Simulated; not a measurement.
# Nb2CCl2 MXene monolayer in a perpendicular field, part 2 of 2

Wanted: the out-of-plane response of the Nb2CCl2 MXene monolayer. A positive field points along +c.

Plane-wave DFT, PBE-D3(BJ), built-in PAW.

So far. Step 2 (Relaxation): The lattice constant a goes from 3.151 to 3.292 Å.

### Step 3. Atoms held, field 0, start network

A sawtooth potential applies the field, turning back in the middle of the vacuum. With the dipole correction the typed value is the field outside the slab. The induced dipole is small, so the SCF threshold is tight.

The cell differs from the one that the last finished run ended in (c 42.805 → 23.760 Å).

input.yaml

```yaml
crystal:
  lattice:
    - [3.292442265, 0.0, 0.0]
    - [-1.6462211325, 2.851338642, 0.0]
    - [0.0, 0.0, 23.7604523253]
  atoms:
    - { symbol: Cl, position: [0.3333333333, 0.6666666667, 0.3787806678] }
    - { symbol: Nb, position: [0.6666666667, 0.3333333333, 0.4544559622] }
    - { symbol: C, position: [0.0, 0.0, 0.5] }
    - { symbol: Nb, position: [0.3333333333, 0.6666666667, 0.5455440378] }
    - { symbol: Cl, position: [0.6666666667, 0.3333333333, 0.6212193322] }
kpoints:
  mp_grid: { grid: [18, 18, 1] }
  band_path:
    path: [[0, 0, 0], [0.5, 0, 0], [0.33333333, 0.33333333, 0], [0, 0, 0]]
    npoints: 16
hamiltonian:
  xc: pbe
  dispersion: d3bj
scf:
  occupations: { method: fermi_dirac, width: 0.02585 }
  convergence: { dr2_threshold: 1.0e-10 }
efield:
  axis: 3
  dipole_correction: true
  ramp_position: 0.97
  ramp_width: 0.06
  amplitude: 0
output:
  dos: { projected: true, e_range: [-6, 5] }
  write_potential: true
  write_density: true
  volumetric_format: npy
  elf: true
```

Run with:

```
dft run input.yaml --threads 2 --pin off --max-ram 3072MiB --backend cpu --events-out ev --progress --plain --runs-dir out
```

Numbers of over 12 decimals in the logs are rounded to 6 here.

Log:

```text
[...]
Crystal: 5 atoms, lattice volume = 223.060 Å³
Basis set: ecut = 420 eV, 4435 PW (Γ)
Bands: 27, of which v1, the nominal top of the filled ones, is band 22 counted from 1 (21 counted from 0)
Symmetry: 6 space group operations
k-points: 37 of 324 (time reversal used)
[...]
SCF iter   1: F=—  HF=-11521.274937 eV  |F-HF|=—  |Δ(HF+E_count)|=         —  Δρ=4.70e-3  dr2=3.10e-1  ethr=1.77e-3  p=0.000 e·Å  D=4.25e-14 V/Å  ΔV_dip=-0.00 eV  dr2_dipole=5.99e-8  V_vac-E_F(+/−)=5.35/5.35 eV  ⟨swp⟩=10.1  Hψ=5943  notcnv=0
efield: sawtooth ramp at fractional position 0.9700 (set: `efield.ramp_position`, or a place that a band, a saddle search or an elastic batch's reference lends), width 0.0600; the density the first Hamiltonian is built on has a dipole p = 0.000 e·Å; the dipole correction subtracts the counter field D = 4.25e-14 V/Å, which shifts the + side's vacuum level by -0.00 eV against the − side's; the planar-averaged density in the ramp window peaks in size at 1.2e-5 e/Å³
[...]
SCF iter   2: F=—  HF=-11521.260740 eV  |F-HF|=—  |Δ(HF+E_count)|=   1.42e-2  Δρ=4.21e-3  dr2=1.87e-1  ethr=7.04e-4  p=-0.000 e·Å  D=-5.26e-5 V/Å  ΔV_dip=0.00 eV  dr2_dipole=4.74e-7  V_vac-E_F(+/−)=3.62/3.62 eV  ⟨swp⟩=3.0  Hψ=1981  notcnv=0  defer=15
[...]
SCF iter  10: F=-11521.225285 eV  HF=-11521.225285 eV  |F-HF|=9.09e-12  |Δ(HF+E_count)|=  5.09e-11  Δρ=7.00e-8  dr2=1.36e-11  ethr=1.00e-12  p=-0.000 e·Å  D=-1.67e-8 V/Å  ΔV_dip=0.00 eV  dr2_dipole=5.52e-13  V_vac-E_F(+/−)=4.11/4.11 eV  ⟨swp⟩=6.6  Hψ=3013  notcnv=0
SCF 1 converged in 10 iterations: F = -11521.225285 eV  dr2 = 1.36e-11
[...]
NSCF: frozen V_eff on 49 k-points
efield: sawtooth ramp at fractional position 0.9700 (kept from the solve that this one continues, or follows in the run), width 0.0600; the density the first Hamiltonian is built on has a dipole p = -0.000 e·Å; the dipole correction subtracts the counter field D = -1.67e-8 V/Å, which shifts the + side's vacuum level by +0.00 eV against the − side's; the planar-averaged density in the ramp window peaks in size at 1.2e-7 e/Å³
WARN: The output density's exchange-correlation potential varies sharply where the density is thin. Do not read a vacuum level from v_tot or v_xc, or from such a field of the output density. On a cell that repeats whose density bears no net charge and no dipole along the vacuum's axis use v_es (v_loc + v_h of the components); under efield.dipole_correction with no amplitude use v_es + v_field, which holds any externa [...]
SCF converged after 10 iterations
Free energy (F): -11521.225285 eV
[...]
Internal energy: -11521.222750 eV  (E = F + TS)
E sigma→0 (E₀):  -11521.224017 eV
Entropy (-TS):   -0.002536 eV (-0.507 meV/atom)
Fermi energy:    2.090442 eV
Dipole field:    D = 0.000001 V/Å  (p = 0.000001 e·Å, saw-weighted, corrected)
Work function:   Φ+ = 4.1116 eV   Φ− = 4.1116 eV
Levels:          The Fermi level and band energies are counted from a zero that moves with the ramp; work functions are not
[...]
--- Band table (eV; the first three rows and the last of 37) ---
  k-point 0: bands = [... 18 lower, -1.1103, -1.1103, 0.3993, 0.3993, 1.6308, 3.0349, 3.0349, 3.5671, ... 1 higher]
  k-point 1: bands = [... 18 lower, -1.3209, -1.1874, 0.3674, 0.4845, 1.6437, 2.9211, 3.0446, 3.5521, ... 1 higher]
  k-point 2: bands = [... 18 lower, -1.8322, -1.3644, 0.2175, 0.7035, 1.6842, 2.7457, 3.0758, 3.5528, ... 1 higher]
  k-point 36: bands = [... 18 lower, -2.7367, -2.0077, 1.2084, 1.5412, 1.5412, 3.7448, 3.9205, 3.9205, ... 1 higher]
```

Elapsed: 23 s, on 2 threads of Intel Xeon at 2.70GHz, shared host; peak memory 0.59 GiB.

Numbers from this step:

```yaml
energy_at_zero_smearing: -11521.2240 eV
work_function_upper_face: 4.112 eV
dipole_along_the_normal: 1.15e-6 e·Å
```

Running mean over a fixed 2.5 Å (it still follows the layers) of the planar mean; the ramp of the sawtooth is left out. The electron's electrostatic potential energy less the Fermi level by z:

```tsv
z (Å)	electron's electrostatic potential energy less the Fermi level (eV)
3.0	4.11
3.5	4.11
4.0	4.11
4.5	4.11
5.0	4.11
5.5	4.11
6.0	4.10
6.5	4.03
7.0	3.65
7.5	2.03
8.0	-0.534
8.5	-2.57
9.0	-4.69
9.5	-8.33
10.0	-11.0
10.5	-11.7
11.0	-12.6
11.5	-14.2
12.0	-14.7
12.5	-13.5
13.0	-12.0
13.5	-11.4
14.0	-10.1
14.5	-6.46
15.0	-3.48
15.5	-1.71
16.0	0.713
16.5	3.01
17.0	3.91
17.5	4.07
18.0	4.10
18.5	4.11
19.0	4.11
19.5	4.11
20.0	4.11
20.5	4.11
```

The density of states has structure finer than the step of the table below, so its rows give means over 0.25 eV, whole bins alone (the curve runs from -6 to 1.17 eV). Peaks (eV: height): -5.890: 7.55, -5.260: 7.21, -4.870: 9.01, -4.590: 12.8, -4.400: 11.0, -4.100: 12.4, 0.950: 8.13.

Table of density of states by energy, zero at the Fermi level; means over each step:

```tsv
energy (eV)	density of states (states/eV a cell)
-5.75	4.05
-5.50	3.36
-5.25	5.35
-5.00	4.04
-4.75	7.73
-4.50	8.84
-4.25	5.44
-4.00	4.40
-3.75	1.32
-3.50	0.748
-3.25	0.882
-3.00	0.827
-2.75	0.982
-2.50	1.17
-2.25	1.67
-2.00	1.19
-1.75	0.862
-1.50	0.699
-1.25	1.72
-1.00	1.26
-0.75	1.13
-0.50	1.28
-0.25	1.64
0.00	1.35
0.25	1.27
0.50	1.70
0.75	3.27
1.00	4.76
```

Projected DOS per atom over height of the atomic layer and energy from the Fermi level. Layers: Cl Nb C Nb Cl from below.

Ten even steps from '_' (0.03 states/eV) to '@' (2.31 states/eV), each cell a mean:
```
..%%__%%..
__++__++__
__::__::__
__::__::__
__::__::__
__..__..__
__::__::__
__::__::__
__..__..__
__..__..__
__::__::__
__..__..__
__..__..__
__..__..__
__________
::__::__::
==--%%--==
%%++@@++%%
++::==::++
**------**
==......==
%%::..::%%
```
Columns: height of the atomic layer (Å) from 9 to 14.8 (not evenly spaced); rows upwards: energy from the Fermi level (eV) from -5.96 to 1.15.

Electronic bands along the path, in eV, zero at the Fermi level:

```tsv
point	band 19	band 20	band 21	band 22	band 23	band 24	band 25	band 26
Γ	-3.20	-3.20	-1.69	-1.69	-0.46	0.94	0.94	1.48
halfway	-4.38	-3.82	-2.69	-0.52	-0.19	0.72	1.23	1.68
M	-4.04	-3.72	-3.55	1.04	1.29	1.76	1.80	2.15
halfway	-4.69	-4.05	-2.38	0.14	0.69	1.49	2.07	2.19
K	-4.83	-4.10	-0.88	-0.55	-0.55	1.65	1.83	1.83
halfway	-4.54	-4.38	-2.15	-1.35	0.60	0.99	1.12	2.07
Γ	-3.20	-3.20	-1.69	-1.69	-0.46	0.94	0.94	1.48
```

Electrostatic potential energy in the ca plane at fractional y = 0.333, with atoms of Nb and Cl within 0.2 Å of it. With pseudopotentials it is smooth inside the atoms' cores, unlike the true potential.

Ten even steps from '0' (-52 eV) to '9' (6 eV), each cell a mean:
```
99999999999999999999998643688888887668999999
99999999999999999999986200168999984114899999
99999999999999999999985000058999972002799999
99999999999999999999986100058999973003899999
99999999999999999999987411378988886446999999
99999999999999999999998766788877888889999999
99999999999999999998889888888766789999999999
99999999999999999998889999988766789999999999
99999999999999999998898888888877889999999999
```
Columns run along c (16.0 Å, from fractional 0.08 to 0.75 of the cell; values clipped at the 3rd and 97th percentile), rows up along a (3.3 Å). Atoms in or near the plane, at fractional coordinates: Nb at (0.45, 0.67), Cl at (0.62, 0.67).

ELF in the ca plane at fractional y = 0.333, with atoms of Nb and Cl within 0.2 Å of it. It is the smooth field of the valence electrons, not physical close to the nuclei.

Ten even steps from '0' (0.00) to '9' (0.88), each cell a mean:
```
00000000000000001245531365334321158999852000
00000000000000000001113787732321389889974100
00000000000000000000015844842222488459985200
00000000000000000000114866842321488679985200
00000000000000000123322577523321279999963100
00000000000000002467752133244321137888631000
00000000000000013688874113565333212332100000
00000000000000014789984223675334211110000000
00000000000000012578873112355322114665310000
```
Columns run along c (16.0 Å, from fractional 0.08 to 0.75 of the cell), rows up along a (3.3 Å). Atoms in or near the plane, at fractional coordinates: Nb at (0.45, 0.67), Cl at (0.62, 0.67).

Valence density in the ca plane at fractional y = 0.333, with atoms of Nb and Cl within 0.2 Å of it. It is the smooth field of the valence electrons, not physical close to the nuclei.

Ten steps, logarithmic in the rise over the least value, from '0' (0.0 e/Å³) to '9' (4.9 e/Å³), each cell a mean:
```
00000000000000000123334577654443345665310000
00000000000000000012235899854333357777521000
00000000000000000011236999964333467667531000
00000000000000000011236899964333467777531000
00000000000000000122334788754333356776420000
00000000000000000234443455544444344554210000
00000000000000001245543334455555433322100000
00000000000000001245543333455565432221100000
00000000000000001234443344455555433433100000
```
Columns run along c (16.0 Å, from fractional 0.08 to 0.75 of the cell), rows up along a (3.3 Å). Atoms in or near the plane, at fractional coordinates: Nb at (0.45, 0.67), Cl at (0.62, 0.67).

The work function of the upper face is 4.11 eV.

### Step 4. Atoms held, field 0.1 V/Å

input.yaml, as its differences from that of step 3:

```diff
@@ -25,7 +25,6 @@
   dipole_correction: true
-  ramp_position: 0.97
-  ramp_width: 0.06
-  amplitude: 0
+  ramp_position: 0.9461
+  ramp_width: 0.1077
+  amplitude: 0.1
 output:
-  dos: { projected: true, e_range: [-6, 5] }
   write_potential: true
@@ -33,2 +32 @@
   volumetric_format: npy
-  elf: true
```

Log:

```text
[...]
Crystal: 5 atoms, lattice volume = 223.060 Å³
Basis set: ecut = 420 eV, 4435 PW (Γ)
Bands: 27, of which v1, the nominal top of the filled ones, is band 22 counted from 1 (21 counted from 0)
Symmetry: 6 space group operations
k-points: 37 of 324 (time reversal used)
[...]
k-point 0: bands = [... 18 lower, -1.1103, -1.1103, 0.3990, 0.3990, 1.6305, 3.0347, 3.0347, 3.5668, ... 1 higher]
  k-point 1: bands = [... 18 lower, -1.3209, -1.1874, 0.3671, 0.4842, 1.6433, 2.9208, 3.0443, 3.5518, ... 1 higher]
  k-point 2: bands = [... 18 lower, -1.8321, -1.3644, 0.2172, 0.7032, 1.6839, 2.7454, 3.0755, 3.5525, ... 1 higher]
  k-point 36: bands = [... 18 lower, -2.7336, -2.0080, 1.2081, 1.5383, 1.5435, 3.7445, 3.9194, 3.9211, ... 1 higher]
[key lines of the parts left out:]
SCF converged after 11 iterations
Free energy (F): -11521.227168 eV
Fermi energy:    2.090128 eV
Dipole field:    D = 0.030551 V/Å  (p = 0.037660 e·Å, saw-weighted, corrected)
```

Wall time 29 s (2 threads); peak memory 0.57 GiB; 56 s of CPU time.

The dipole is 0.0377 e·Å.

### Step 5. Atoms held, field -0.1 V/Å

input.yaml, as its differences from that of step 4:

```diff
@@ -27,3 +27,3 @@
   ramp_width: 0.1077
-  amplitude: 0.1
+  amplitude: -0.1
 output:
```

Log:

```text
[...]
Crystal: 5 atoms, lattice volume = 223.060 Å³
Basis set: ecut = 420 eV, 4435 PW (Γ)
Bands: 27, of which v1, the nominal top of the filled ones, is band 22 counted from 1 (21 counted from 0)
Symmetry: 6 space group operations
k-points: 37 of 324 (time reversal used)
[...]
k-point 0: bands = [... 18 lower, -1.1105, -1.1105, 0.3988, 0.3988, 1.6304, 3.0345, 3.0345, 3.5667, ... 1 higher]
  k-point 1: bands = [... 18 lower, -1.3210, -1.1876, 0.3669, 0.4841, 1.6432, 2.9206, 3.0441, 3.5516, ... 1 higher]
  k-point 2: bands = [... 18 lower, -1.8323, -1.3645, 0.2170, 0.7031, 1.6837, 2.7452, 3.0754, 3.5523, ... 1 higher]
  k-point 36: bands = [... 18 lower, -2.7337, -2.0082, 1.2079, 1.5381, 1.5434, 3.7443, 3.9192, 3.9209, ... 1 higher]
[key lines of the parts left out:]
SCF converged after 11 iterations
Free energy (F): -11521.227168 eV
Fermi energy:    2.089963 eV
Dipole field:    D = -0.030551 V/Å  (p = -0.037660 e·Å, saw-weighted, corrected)
```

The job ended after 31 s (2 threads; peak memory 0.58 GiB).

The dipole is -0.0377 e·Å.

### Step 6. Response, atoms held

This step: plane-wave DFT, PBE-D3(BJ), built-in PAW; response to a field along the normal, atoms held.

The dipoles give the slope, and the difference of two potentials shows where the field is screened.

Numbers from this step:

| Property | Result |
| --- | --- |
| equivalent conductor thickness p/(ε₀AE) | 7.259 Å |
| distance between the outer atoms | 5.760 Å |

Table of dipole of the cell by applied field:

```tsv
applied field (V/Å)	dipole of the cell (e·Å)
-0.1000	-0.0377
0.0000	1.1e-6
0.1000	0.0377
```

Local field over the applied field, running mean. From the potentials at -0.1 and 0.1 V/Å; running mean over 2.5 Å. Local field over applied field against z:

```tsv
z (Å)	local field over applied field
4.01	1.000
4.46	0.999
4.90	0.998
5.35	0.996
5.64	0.991
6.09	0.977
6.53	0.942
6.98	0.866
7.43	0.741
7.87	0.589
8.32	0.431
8.76	0.292
9.06	0.219
9.50	0.140
9.95	0.0952
10.40	0.0712
10.84	0.0522
11.29	0.0298
11.73	0.00954
12.03	0.00954
12.47	0.0298
12.92	0.0522
13.37	0.0712
13.81	0.0952
14.26	0.140
14.70	0.219
15.00	0.292
15.44	0.431
15.89	0.589
16.34	0.741
16.78	0.866
17.23	0.942
17.67	0.977
18.12	0.991
18.41	0.996
18.86	0.998
19.31	0.999
19.75	1.000
```

Electrons, planar mean, per unit field. Induced electron density against z:

```tsv
z (Å)	induced electron density (e/Å³ per V/Å)
4.5	2.8e-6
5.0	8.6e-6
5.5	2.6e-5
6.0	8.2e-5
6.5	2.5e-4
7.0	7.2e-4
7.5	0.00188
8.0	0.00359
8.5	0.00275
9.0	0.00104
9.5	-3.3e-4
10.0	-6.6e-4
10.5	9.6e-4
11.0	7.3e-4
11.5	4.8e-4
12.0	-2.2e-4
12.5	-4.6e-4
13.0	-0.00113
13.5	-3.1e-4
14.0	9.9e-4
14.5	-3.4e-4
15.0	-0.00171
15.5	-0.00365
16.0	-0.00281
16.5	-0.00120
17.0	-4.4e-4
17.5	-1.5e-4
18.0	-4.8e-5
18.5	-1.5e-5
19.0	-5.0e-6
19.5	-1.7e-6
```

By hand: between -0.1 and 0.1 V/Å the dipole changes by 0.07532 e·Å, a slope of 0.3766 e·Å²/V. A perfect conductor of thickness t has p = ε₀AEt, so t = 180.95 × 0.3766 / 9.388 = 7.26 Å (e/ε₀ = 180.95 V·Å, A in Å²).

The induced dipole is that of a conductor 7.26 Å thick.

### Step 7. What came out

| Item | Value |
| --- | --- |
| gap without field | none |
| work function, upper face | 4.11 eV |
| equivalent conductor thickness, atoms held | 7.26 Å |

**Reading.** The induced dipole equals that of a perfect conductor 7.26 Å thick, while the outer atoms lie 5.76 Å apart. There is no gap over 0.03 eV, with or without the field. The main runs have no spin polarisation; a magnetic state could lie lower and would change these results. Spin-orbit coupling is left out. The MXene's terminations sit over the metal atoms of its far layer; the site over carbon or nitrogen, which some compounds prefer, was not run.

[Logs are printed without paths, hosts, clocks, repeated set-up lines and the standing remarks that a program may print on its own settings, such as how far it seeks lower states.]

[Hosts, paths, dates, database ids (printed as entryN), source tags and the programs' standing remarks are cut or masked in the printed files.]

[Maps of the electrostatic potential energy from the program leave out the sawtooth potential of an applied field or a dipole correction, so their vacuum need not be flat; planar profiles and work functions include it.]

[The density of states shown here was stored with 400 of the rows of the run's finer table, so its peaks can read low, often by over a quarter, or be missed, and its means over a window can be off by a tenth or more.]
